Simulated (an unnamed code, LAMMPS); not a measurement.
# How settings change the result for liquid Na(Cl,I) at 1300 K (64 atoms), part 3 of 4

One fixed geometry of liquid Na(Cl,I) at 1300 K (64 atoms) is solved on a ladder of settings. A setting counts as converged where the r.m.s. difference of forces stays under 1 % of the r.m.s. force.

unnamed code; Kohn-Sham DFT, PBE, PAW (set soft_2), plane waves.

The cell: 32 Na, 17 Cl and 15 I. The network of bonds at the start is that of the classical potential that made the cell. The ion parameters were fitted for water, not for melts. Sampling is at Γ alone, for a cell whose shortest periodic width is 14 Å. The levels lack spin–orbit coupling.

So far. Step 8 (Dispersion D3(BJ)): Forces differ from the reference by 7.3 meV/Å r.m.s., 2.6 % of their size; the pressure by -0.64 GPa. Step 9 (Functional r2SCAN (500 eV)): Forces differ from the reference by 17 meV/Å r.m.s., 6.0 % of their size; the pressure by -0.34 GPa and the gap by +0.56 eV. It took 95 s and 8 cycles; the reference's time can't be set against it, since the two runs asked for unlike analyses.

## Step 10: Functional PBE0

PBE0 mixes in a quarter of exact exchange at all ranges.

This step: Kohn-Sham DFT, PBE0, PAW (set soft_2), plane waves (unnamed code).

input.yaml

```yaml
crystal:
  lattice:
    - [13.8144, 0.0, 0.0]
    - [0.0, 13.8144, 0.0]
    - [0.0, 0.0, 13.8144]
  atoms:
    [... the 64 atom lines of step 3 ...]
kpoints:
  mp_grid: { grid: [1, 1, 1] }
hamiltonian:
  xc: pbe0
scf:
  occupations: { method: fixed }
output:
  forces: true
  stress: true
  populations: true
  dos:
    method: { smearing: { sigma: 0.1 } }
    de: 0.1
    projected: { site_lists: { Cl: [Cl], I: [I], Na: [Na] } }
  eigenvalues: true
```

Started as:

```sh
$ dft run input.yaml --threads 8 --pin off --max-ram 15872MiB --backend cpu --events-out ev --progress --plain --runs-dir out
```

Numbers of over 12 decimals in the logs are rounded to 6 here.

Log:

```text
Warning: output.stress: scf.convergence.dr2_threshold = 1e-7 eV (the SCF's general default) is looser than the 1.6e-9 eV advised for a printed stress (1e-10 eV for each atom of the cell: 64, of which 16 are counted). What an SCF threshold leaves in a stress goes as its square root, and in the free energy as the threshold itself, and one threshold admits the most on a small cell: [...]
Warning: output.stress: scf.exx.energy_threshold = 1e-6 eV is looser than the 1.6e-7 eV advised for a stress under a hybrid functional (1e-8 eV for each atom of the cell: 64, of which 16 are counted). Every SCF of the exchange loop can meet its threshold on dr2 while the loop round them stops early: [...]
[...]
davidson cushion auto → on  (no smearing: the cushion is to keep the highest requested band from converging to the state above it; pin scf.eigensolver.cushion to override)
Crystal: 64 atoms, lattice volume = 2636.308 Å³
Basis set: ecut = 420 eV, 51483 PW (Γ), exchange–correlation on 192×192×192 points (8 copies of the dense FFT grid, shifted against one another)
Bands: 398, of which v1, the nominal top of the filled ones, is band 331 counted from 1 (330 counted from 0)
Symmetry: 1 space group operations
[...]
k-points: 1
[...]
SCF iter   1: F=—  HF=-178695.928439 eV  |F-HF|=—  |Δ(HF+E_count)|=         —  Δρ=8.17e-4  dr2=6.99e-2  ethr=1.77e-3  ⟨swp⟩=13.0  Hψ=1814  notcnv=0
[...]
iter 5 solved again at ethr=4.93e-9 eV; its pass at ethr=8.52e-8 eV (dr2=3.27e-5 eV) is discarded
SCF iter   5: F=-178695.931773 eV  HF=-178695.931730 eV  |F-HF|=4.23e-5  |Δ(HF+E_count)|=   1.67e-4  Δρ=3.13e-5  dr2=3.28e-5  ethr=4.93e-9  ⟨swp⟩=5.0  Hψ=2084  notcnv=0
SCF 1 stopped early in 5 iterations: F = -178695.931773 eV  dr2 = 3.28e-5
[...]
Exchange kernel: α = 0.2500, full range, Wigner–Seitz truncation, v(0) = 6540.4394 eV·Å³, q-mesh 1×1×1, nearest image of the exchange supercell L = 13.81 Å, pair-density grid 60×60×60, without the augmentation charges, whose exchange is taken in its separable form (sized by the pseudopotential files, 96×96×96 at the most)
Frozen-core exchange: fock
SCF iter   1: F=—  HF=-178780.930007 eV  |F-HF|=—  |Δ(HF+E_count)|=         —  Δρ=3.44e-3  dr2=2.12e-1  ethr=4.95e-8  ⟨swp⟩=12.0  Hψ=2396  notcnv=0
[...]
SCF iter   5: F=—  HF=-178780.934452 eV  |F-HF|=—  |Δ(HF+E_count)|=   1.58e-3  Δρ=5.72e-5  dr2=1.82e-4  ethr=4.30e-8  ⟨swp⟩=5.0  Hψ=1229  notcnv=0
SCF iter   6: F=-178780.934411 eV  HF=-178780.934416 eV  |F-HF|=4.76e-6  |Δ(HF+E_count)|=   3.60e-5  Δρ=1.21e-5  dr2=2.53e-5  ethr=2.50e-8  ⟨swp⟩=4.0  Hψ=1094  notcnv=0
SCF 2 stopped early in 6 iterations: F = -178780.934411 eV  dr2 = 2.53e-5
  Residual-converged pass: ⟨swp⟩=4.0  Hψ=1279  notcnv=0  max |occ|·‖R‖ = 5.1e-6 eV (tolerance 6.7e-6 eV)  dr2=2.61e-5  dr2_onsite=6.31e-7  max |Δocc| = 0.0e0
hybrid outer 1: dexx = +1.179e-1 eV, tail = 3.98e-4 eV
[...]
Frozen-core exchange: fock
SCF iter   1: F=—  HF=-178780.932387 eV  |F-HF|=—  |Δ(HF+E_count)|=         —  Δρ=2.71e-5  dr2=1.34e-5  ethr=3.01e-7  ⟨swp⟩=4.0  Hψ=928  notcnv=0
[...]
SCF iter   5: F=-178780.932384 eV  HF=-178780.932384 eV  |F-HF|=7.57e-10  |Δ(HF+E_count)|=   2.74e-9  Δρ=1.62e-7  dr2=4.34e-9  ethr=6.46e-12 (applied; sched 2.06e-12)  ⟨swp⟩=3.0  Hψ=907  notcnv=0
SCF 3 converged in 5 iterations: F = -178780.932384 eV  dr2 = 4.34e-9
[...]
hybrid outer 2: dexx = +3.472e-6 eV, tail = 3.03e-8 eV, Δε = 3.78e-3 eV (about 6.82e-5 eV left of the loop's levels), ΔF = 3.12e-3 eV/Å (tail 3.74e-4)
hybrid SCF converged: 2 outer / 11 inner (+5 warm-up), last move |dexx| = 3.47e-6 eV, tail = 3.03e-8 eV
[...]
Free energy (F): -178780.932384 eV
Frozen-core exchange: fock
[...]
Internal energy: -178780.932384 eV  (E = F + TS)
E sigma→0 (E₀):  -178780.932384 eV
Fermi energy:    -0.476923 eV
[...]
Σ components = -178780.932384   (vs F -178780.932384, Δ=-2.91e-11)
--- Forces (eV/Å), atoms counted from 1 ---
  atom   1  Na    -0.27036302    -0.03304584    -0.13365710
  atom   2  Na     0.63444592    -0.30524074    -0.29461238
  atom   3  Na    -0.20917607     0.22936253    -0.08920337
  atom   4  Na    -0.18138995     0.24111318     0.18898223
[...]
atom  64  I     -0.11836633    -0.19571307    -0.31166449
  max |Σ_I F_I| component: 4.68e-4 eV/Å
--- Stress (GPa, compression-positive) ---
       -0.787138       0.059127      -0.225352
        0.059127      -0.944276       0.258558
       -0.225352       0.258558      -0.709534
  P = ⅓ Tr σ = -0.8136 GPa (-8.136 kbar)
--- Band table (eV) ---
[...]
--- Löwdin populations: 64 sites ---
  site symbol       q [e]
     0     Na      8.2976
     1     Na      8.3014
     2     Na      8.2935
[...]
63      I     17.6866
  spilling = 0.001962 (of n_electrons = 662.000000)
```

The job ended after 11 min (8 threads of Arm Neoverse N1, shared host; peak memory 6.6 GiB).

The program notes that the exchange threshold is loose for the stress and the SCF threshold is loose for the stress.

Forces differ from the reference by 17 meV/Å r.m.s., 6.2 % of their size; the pressure by -0.19 GPa and the gap by +1.6 eV. It took 11 min and 16 cycles; the reference's time can't be set against it, since the two runs asked for unlike analyses.

## Step 11: Charge -1 (smearing 0.025 eV, spin polarised)

One electron is added with the atoms held, which probes the frontier levels; spin is allowed. Besides, the occupations change to fermi-dirac smearing of 0.025 eV.

This step: Kohn-Sham DFT, PBE, PAW (set soft_2), plane waves (unnamed code).

input.yaml, the sections that differ from step 10:

```yaml
total_charge: -1
hamiltonian:
  xc: pbe
scf:
  occupations: { method: fermi_dirac, width: 0.025 }
output:
  forces: true
  stress: true
  populations: true
  dos:
    method: { smearing: { sigma: 0.15 } }
    de: 0.1
    projected: { site_lists: { Cl: [Cl], I: [I], Na: [Na] } }
  eigenvalues: true
  write_density: true
  write_potential: true
  volumetric_format: npy
magnetization:
  spin_polarized: true
# crystal, kpoints: as in step 10
```

Log:

```text
[...]
Crystal: 64 atoms, lattice volume = 2636.308 Å³
Basis set: ecut = 420 eV, 51483 PW (Γ), exchange–correlation on 192×192×192 points (8 copies of the dense FFT grid, shifted against one another)
Bands: 398, of which v1, the nominal top of the filled ones, is band 332 counted from 1 (331 counted from 0)
Symmetry: 1 space group operations
[...]
k-points: 1
[...]
SCF iter   1: F=—  HF=-178724.773311 eV  |F-HF|=—  |Δ(HF+E_count)|=         —  Δρ=2.50e-2 (↑2.50e-2 ↓2.50e-2)  dr2=6.84e1  dr2_m=0.00e0  M=0.000 μB ∫|m|=0.000 μB  β_m=0.30  ethr=3.10e-3  ⟨swp⟩=7.0  Hψ=1573  notcnv=0  defer=23
[...]
spin=Collinear: Resta preconditioning applied to the charge; magnetization (m = ρ↑ − ρ↓) channel mixes plain (no charge-response kernel on spin).
SCF iter   2: F=—  HF=-178704.976300 eV  |F-HF|=—  |Δ(HF+E_count)|=    1.98e1  Δρ=1.47e-2 (↑1.47e-2 ↓1.47e-2)  dr2=2.67e1  dr2_m=0.00e0  M=0.000 μB ∫|m|=0.000 μB  β_m=0.51  ethr=3.10e-3  ⟨swp⟩=2.0  Hψ=691  notcnv=0  defer=58
SCF iter   3: F=—  HF=-178693.475256 eV  |F-HF|=—  |Δ(HF+E_count)|=    1.15e1  Δρ=2.96e-3 (↑2.96e-3 ↓2.96e-3)  dr2=1.75e0  dr2_m=0.00e0  M=0.000 μB ∫|m|=0.000 μB  β_m=0.76  ethr=3.10e-3  ⟨swp⟩=4.0  Hψ=1023  notcnv=0  defer=58
[...]
SCF iter  12: F=—  HF=-178693.073269 eV  |F-HF|=—  |Δ(HF+E_count)|=   1.79e-6  Δρ=6.81e-7 (↑6.81e-7 ↓6.81e-7)  dr2=1.03e-7  dr2_m=0.00e0  M=0.000 μB ∫|m|=0.000 μB  β_m=0.97  ethr=1.25e-10  ⟨swp⟩=3.0  Hψ=673  notcnv=0  defer=58
SCF iter  13: F=-178693.073270 eV  HF=-178693.073270 eV  |F-HF|=1.14e-8  |Δ(HF+E_count)|=   1.76e-7  Δρ=2.37e-7 (↑2.37e-7 ↓2.37e-7)  dr2=1.09e-8  dr2_m=0.00e0  M=0.000 μB ∫|m|=0.000 μB  ethr=1.51e-11  ⟨swp⟩=22.0  Hψ=3404  notcnv=0
SCF 1 converged in 13 iterations: F = -178693.073270 eV  dr2 = 1.09e-8
[...]
SCF converged after 13 iterations
Magnetization: 0.0000 μB (331.5000 up, 331.5000 down)
Absolute magnetization: 0.0000 μB (∫|ρ↑−ρ↓|)
[...]
Per-site moments (μB) at R_I (Å): [(0.0, 1.172399), (0.0, 1.171531), (0.0, 1.199964), (0.0, 1.087926), (0.0, 1.056298), (0.0, 1.035410), (0.0, 1.106481), (0.0, 1.098158), [...]
Free energy (F): -178693.073270 eV
[...]
Internal energy: -178693.038612 eV  (E = F + TS)
E sigma→0 (E₀):  -178693.055941 eV
Entropy (-TS):   -0.034657 eV (-0.542 meV/atom)
Fermi energy:    2.904872 eV
[...]
Σ components = -178693.073270   (vs F -178693.073270, Δ=0.00e0)
--- Forces (eV/Å), atoms counted from 1 ---
  atom   1  Na    -0.29667396    -0.00409490    -0.18348907
  atom   2  Na     0.59751206    -0.31522133    -0.29599021
  atom   3  Na    -0.18067234     0.22110621    -0.11116528
  atom   4  Na    -0.19012213     0.19509877     0.22538341
[...]
atom  64  I     -0.12525403    -0.19087000    -0.28661881
  max |Σ_I F_I| component: 4.13e-5 eV/Å
--- Stress (GPa, compression-positive) ---
       -0.624244       0.049333      -0.187374
        0.049333      -0.788230       0.240398
       -0.187374       0.240398      -0.471145
  P = ⅓ Tr σ = -0.6279 GPa (-6.279 kbar)
--- Band table (eV) ---
[...]
--- Löwdin populations: 64 sites ---
  site symbol       q [e]    m [muB]
     0     Na      8.3495     0.0000
     1     Na      8.3433     0.0000
     2     Na      8.3375     0.0000
[...]
63      I     17.6610     0.0000
  spilling = 0.002125 (of n_electrons = 663.000000)
```

Elapsed: 61 s, on 8 threads; peak memory 4.9 GiB.

The program notes that spin was on with no starting moments.

Keys that differ from the reference: magnetization.spin_polarized = true, scf.occupations.method = "fermi_dirac", scf.occupations.width = 0.025 and total_charge = -1.

Forces differ from the reference by 31 meV/Å r.m.s., 11 % of their size. The charged cell sits on a uniform background, and 2 levels, counted over both spins, are partly filled, with a moment of 0.00 μB; smearing, self-interaction or a start without moments can each leave the charge so.

The run gave:

| Item | Value |
| --- | --- |
| free energy | -178693.0733 eV |
| free energy per atom | -2792.0793 eV/atom |
| SCF cycles | 13 |
| pressure | -0.6279 GPa |
| r.m.s. force component | 0.2697 eV/Å |
| longest force | 1.09 eV/Å |
| Fermi energy | 2.905 eV |
| levels partly filled by over 2 per cent | 2 |
| spilling of the projection | 0.002125 |

Length of the force by element:

| element | coordination | atoms | mean length of the force (eV/Å) | spread | least | most |
| --- | --- | --- | --- | --- | --- | --- |
| Cl | all | 17 | 0.399 | 0.228 | 0.0906 | 1.09 |
| I | all | 15 | 0.489 | 0.154 | 0.131 | 0.743 |
| Na | all | 32 | 0.400 | 0.202 | 0.0988 | 1.08 |

Löwdin charges by element (they lack the spilled electrons, 0.022 e an atom on average):

| element | coordination | atoms | mean charge (e) | spread | least | most |
| --- | --- | --- | --- | --- | --- | --- |
| Cl | all | 17 | -0.710 | 0.0096 | -0.731 | -0.691 |
| I | all | 15 | -0.632 | 0.0205 | -0.661 | -0.597 |
| Na | all | 32 | 0.686 | 0.0267 | 0.605 | 0.732 |

Density of states as counts of states in windows of 1 eV (from the Fermi level), total and the larger projections:

| from (eV) | to (eV) | total up | total down | Cl p | I p | Na s | Cl s | I s |
| --- | --- | --- | --- | --- | --- | --- | --- | --- |
| -18 | -17 | 0.1 | 0.1 | 0.0 | 0.0 | 0.0 | 0.1 | 0.0 |
| -17 | -16 | 5.2 | 5.2 | 0.0 | 0.0 | 0.5 | 9.8 | 0.0 |
| -16 | -15 | 11.8 | 11.8 | 0.0 | 0.0 | 0.9 | 22.6 | 0.0 |
| -15 | -14 | 0.2 | 0.2 | 0.0 | 0.0 | 0.0 | 0.0 | 0.3 |
| -14 | -13 | 12.4 | 12.4 | 0.0 | 0.0 | 1.0 | 0.0 | 23.7 |
| -13 | -12 | 2.4 | 2.4 | 0.0 | 0.0 | 0.1 | 0.0 | 4.7 |
| -12 | -6 | 0.0 | 0.0 | 0.0 | 0.0 | 0.0 | 0.0 | 0.0 |
| -6 | -5 | 6.7 | 6.7 | 12.0 | 0.5 | 0.8 | 0.0 | 0.0 |
| -5 | -4 | 39.6 | 39.6 | 60.4 | 14.3 | 3.8 | 0.1 | 0.1 |
| -4 | -3 | 41.0 | 41.0 | 24.8 | 54.7 | 1.9 | 0.1 | 0.1 |
| -3 | -2 | 8.6 | 8.6 | 1.0 | 15.9 | 0.2 | 0.0 | 0.0 |
| -2 | -1 | 0.0 | 0.0 | 0.0 | 0.0 | 0.0 | 0.0 | 0.0 |
| -1 | 0 | 0.6 | 0.6 | 0.0 | 0.0 | 1.0 | 0.1 | 0.1 |
| 0 | 1 | 1.6 | 1.6 | 0.1 | 0.2 | 2.4 | 0.1 | 0.1 |
| 1 | 2 | 11.7 | 11.7 | 1.0 | 1.2 | 16.2 | 0.5 | 0.4 |
| 2 | 3 | 18.5 | 18.5 | 0.9 | 1.3 | 18.6 | 0.3 | 0.3 |
| 3 | 4 | 23.0 | 23.0 | 0.5 | 0.7 | 8.2 | 0.1 | 0.1 |

Between -26 and -18 eV lie 173 more states.

The stored curve holds about 431 of the 663 electrons; the rest, give or take the few that broadening carries across the Fermi level, lie in deeper levels below its range.

The levels nearest the highest filled one (over half full), pooled over k-points and spins:

| level less the highest filled one (eV) | occupation |
| --- | --- |
| -0.159 | 1 |
| -0.159 | 1 |
| -0.0769 | 1 |
| -0.0769 | 1 |
| 0 | 1 |
| 0 | 1 |
| 2.41 | 0.5 |
| 2.41 | 0.5 |
| 3.33 | 0 |
| 3.33 | 0 |
| 3.53 | 0 |
| 3.53 | 0 |

Valence density in the ac plane at fractional y = 0.707, with atoms of Na and Cl and I within 0.2 Å of it. It is the smooth field of the valence electrons, not physical close to the nuclei.

Ten steps, logarithmic in the rise over the least value, from '0' (0 e/Å³) to '9' (14 e/Å³), each cell a mean:
```
000000000122211389951000000000000001111
000000012455532134310000000000111000000
000000013553542100000000000001688410000
111000012455532000000000000002799510000
111100001122210000000000000001243100011
121110000000000000000000122221000000011
111000000000000000000000234432100000001
000000000000000000000000234432100000000
000000000000000000000000112221000110000
001100000000000000000000000000000000000
233321000000000000000000000000000000001
355553100000000000112211000000000000001
454553100000000001245432100000000000002
234432000000000012479963210000000000001
211110000000000012479863210000000000245
720000011110000001234432100000000001699
510001233322100000111110000000000001478
000012468753200000000000000000000000011
000012489963210000000000000000000000000
000012356642100000000000000001221000000
000001122221000000000000000002542000000
000000000000000000000000000001211001111
101110000000000011100000000000000012222
100000000000000268730000000000000012222
```
Columns run along a (13.8 Å), rows up along c (13.8 Å). Atoms in or near the plane, at fractional coordinates: Na at (0.81, 0.86), Na at (0.97, 0.34), Na at (0.45, 0.98), Cl at (0.29, 0.89), Cl at (0.07, 0.49), I at (0.53, 0.41), I at (0.22, 0.23).

Electrostatic potential energy in the ac plane at fractional y = 0.707, with atoms of Na and Cl and I within 0.2 Å of it. With pseudopotentials it is smooth inside the atoms' cores, unlike the true potential.

Ten even steps from '0' (-28 eV) to '9' (6 eV), each cell a mean:
```
999889999998998600038999999999889999999
999999999621268864578999999998777889999
999999998200038998899999999987200478999
999999999621269999999999999986100378999
989999999988999999999999999998755789999
888888888999999999999999999899988899999
999988888999999999999999975468999899999
999998888999999999999999985579998888999
999999999999999999999999999999988778899
999999999999999999999999999999988888999
986789999999999999999999999999999999999
610028999999999999998899999999999999999
500017999999999999744457999999999999999
864479999999999997359844899999999999988
689999999999999997448744899999999998754
168999999999999999754458999999999987200
378999865578999999999999999999999987411
889998446636899999999999999999999998877
999997369944899999999999999998888999999
999998544447999999999999999987667899999
999999887789999999999999999886347899999
998888999999999999999999999987778899999
988778899999999877789999999998889999889
988778899999998620158999999999999999999
```
Columns run along a (13.8 Å; values clipped at the 3rd and 97th percentile), rows up along c (13.8 Å). Atoms in or near the plane, at fractional coordinates: Na at (0.81, 0.86), Na at (0.97, 0.34), Na at (0.45, 0.98), Cl at (0.29, 0.89), Cl at (0.07, 0.49), I at (0.53, 0.41), I at (0.22, 0.23).

## Step 12: Another setting: scf.convergence.dr2_threshold = 0.0001

Changed here: scf.convergence.dr2_threshold = 0.0001.

input.yaml, the sections that differ from step 11:

```yaml
scf:
  occupations: { method: fixed }
  convergence: { dr2_threshold: 0.0001 }
output:
  forces: true
  stress: true
  populations: intrinsic
  dos:
    method: { smearing: { sigma: 0.15 } }
    de: 0.1
    projected: { site_lists: { Cl: [Cl], I: [I], Na: [Na] } }
  eigenvalues: true
# crystal, kpoints, hamiltonian: as in step 11
# total_charge: removed
# magnetization: removed
```

Log:

```text
Warning: scf.convergence.dr2_threshold = 1e-4 eV is looser than this run's default, which is 1e-7 eV or tighter. The error in the forces grows as the threshold's square root, so leave the key out unless less accurate forces are enough
Warning: output.stress: scf.convergence.dr2_threshold = 1e-4 eV is looser than the 6.4e-9 eV advised for a printed stress (1e-10 eV for each atom of the cell: 64). What an SCF threshold leaves in a stress goes as its square root, and in the free energy as the threshold itself, and one threshold admits the most on a small cell: [...]
[...]
Crystal: 64 atoms, lattice volume = 2636.308 Å³
Basis set: ecut = 420 eV, 51483 PW (Γ), exchange–correlation on 192×192×192 points (8 copies of the dense FFT grid, shifted against one another)
Bands: 398, of which v1, the nominal top of the filled ones, is band 331 counted from 1 (330 counted from 0)
Symmetry: 1 space group operations
[...]
k-points: 1
[...]
SCF iter   1: F=—  HF=-178695.999837 eV  |F-HF|=—  |Δ(HF+E_count)|=         —  Δρ=7.82e-4  dr2=6.95e-2  ethr=1.77e-3  ⟨swp⟩=6.0  Hψ=1210  notcnv=0  defer=65
[...]
SCF iter   6: F=-178695.953075 eV  HF=-178695.953073 eV  |F-HF|=1.44e-6  |Δ(HF+E_count)|=   2.40e-5  Δρ=7.21e-6  dr2=1.61e-6  ethr=3.17e-9  ⟨swp⟩=18.0  Hψ=2524  notcnv=0
SCF 1 converged in 6 iterations: F = -178695.953075 eV  dr2 = 1.61e-6
[...]
SCF converged after 6 iterations
Free energy (F): -178695.953075 eV
[...]
Internal energy: -178695.953075 eV  (E = F + TS)
E sigma→0 (E₀):  -178695.953075 eV
Fermi energy:    0.570959 eV
[...]
--- Forces (eV/Å), atoms counted from 1 ---
  atom   1  Na    -0.29220207    -0.00824393    -0.15042113
  atom   2  Na     0.64116586    -0.30797294    -0.29555997
  atom   3  Na    -0.18909101     0.22852350    -0.09433417
  atom   4  Na    -0.18380580     0.20615743     0.20387613
  atom   5  Na    -0.11590679    -0.02175132    -0.30703820
  atom   6  Na     0.39173527    -0.84240166    -0.64516197
  atom   7  Na    -0.11451882     0.19656260    -0.03610692
  atom   8  Na     0.12914133    -0.17320409     0.01485281
  atom   9  Na    -0.65522039    -0.07476645    -0.16741062
  atom  10  Na    -0.06921093     0.18006383     0.42595135
  atom  11  Na    -0.15398263    -0.13960739     0.02892765
  atom  12  Na    -0.23245111     0.18445250     0.03039191
  atom  13  Na     0.25052737    -0.24297937     0.19929128
  atom  14  Na    -0.06278561     0.31260943    -0.19004351
[...]
atom  63  I     -0.41904878    -0.19620345     0.10643533
  atom  64  I     -0.10678333    -0.20754528    -0.31892762
  max |Σ_I F_I| component: 5.17e-4 eV/Å
--- Stress (GPa, compression-positive) ---
       -0.609333       0.053020      -0.207174
        0.053020      -0.761254       0.244688
       -0.207174       0.244688      -0.492036
  P = ⅓ Tr σ = -0.6209 GPa (-6.209 kbar)
--- Band table (eV) ---
[...]
--- intrinsic populations: 64 sites ---
  site symbol       q [e]
     0     Na      8.3139
     1     Na      8.3173
     2     Na      8.3129
[...]
63      I     17.7087
  spilling = -0.000000 (of n_electrons = 662.000000)
```

Wall time 35 s (8 threads); peak memory 3.1 GiB; 4.4 min of CPU time.

The program notes that the SCF threshold is loose for forces.

Forces differ from the reference by 0.07 meV/Å r.m.s., 0.025 % of their size, well within a tolerance of 1 %.

(Continued in part 4 of 4.)

[Logs are printed without paths, hosts, clocks, repeated set-up lines and the standing remarks that a program may print on its own settings, such as how far it seeks lower states.]

[Hosts, paths, dates, database ids (printed as entryN), source tags and the programs' standing remarks are cut or masked in the printed files.]
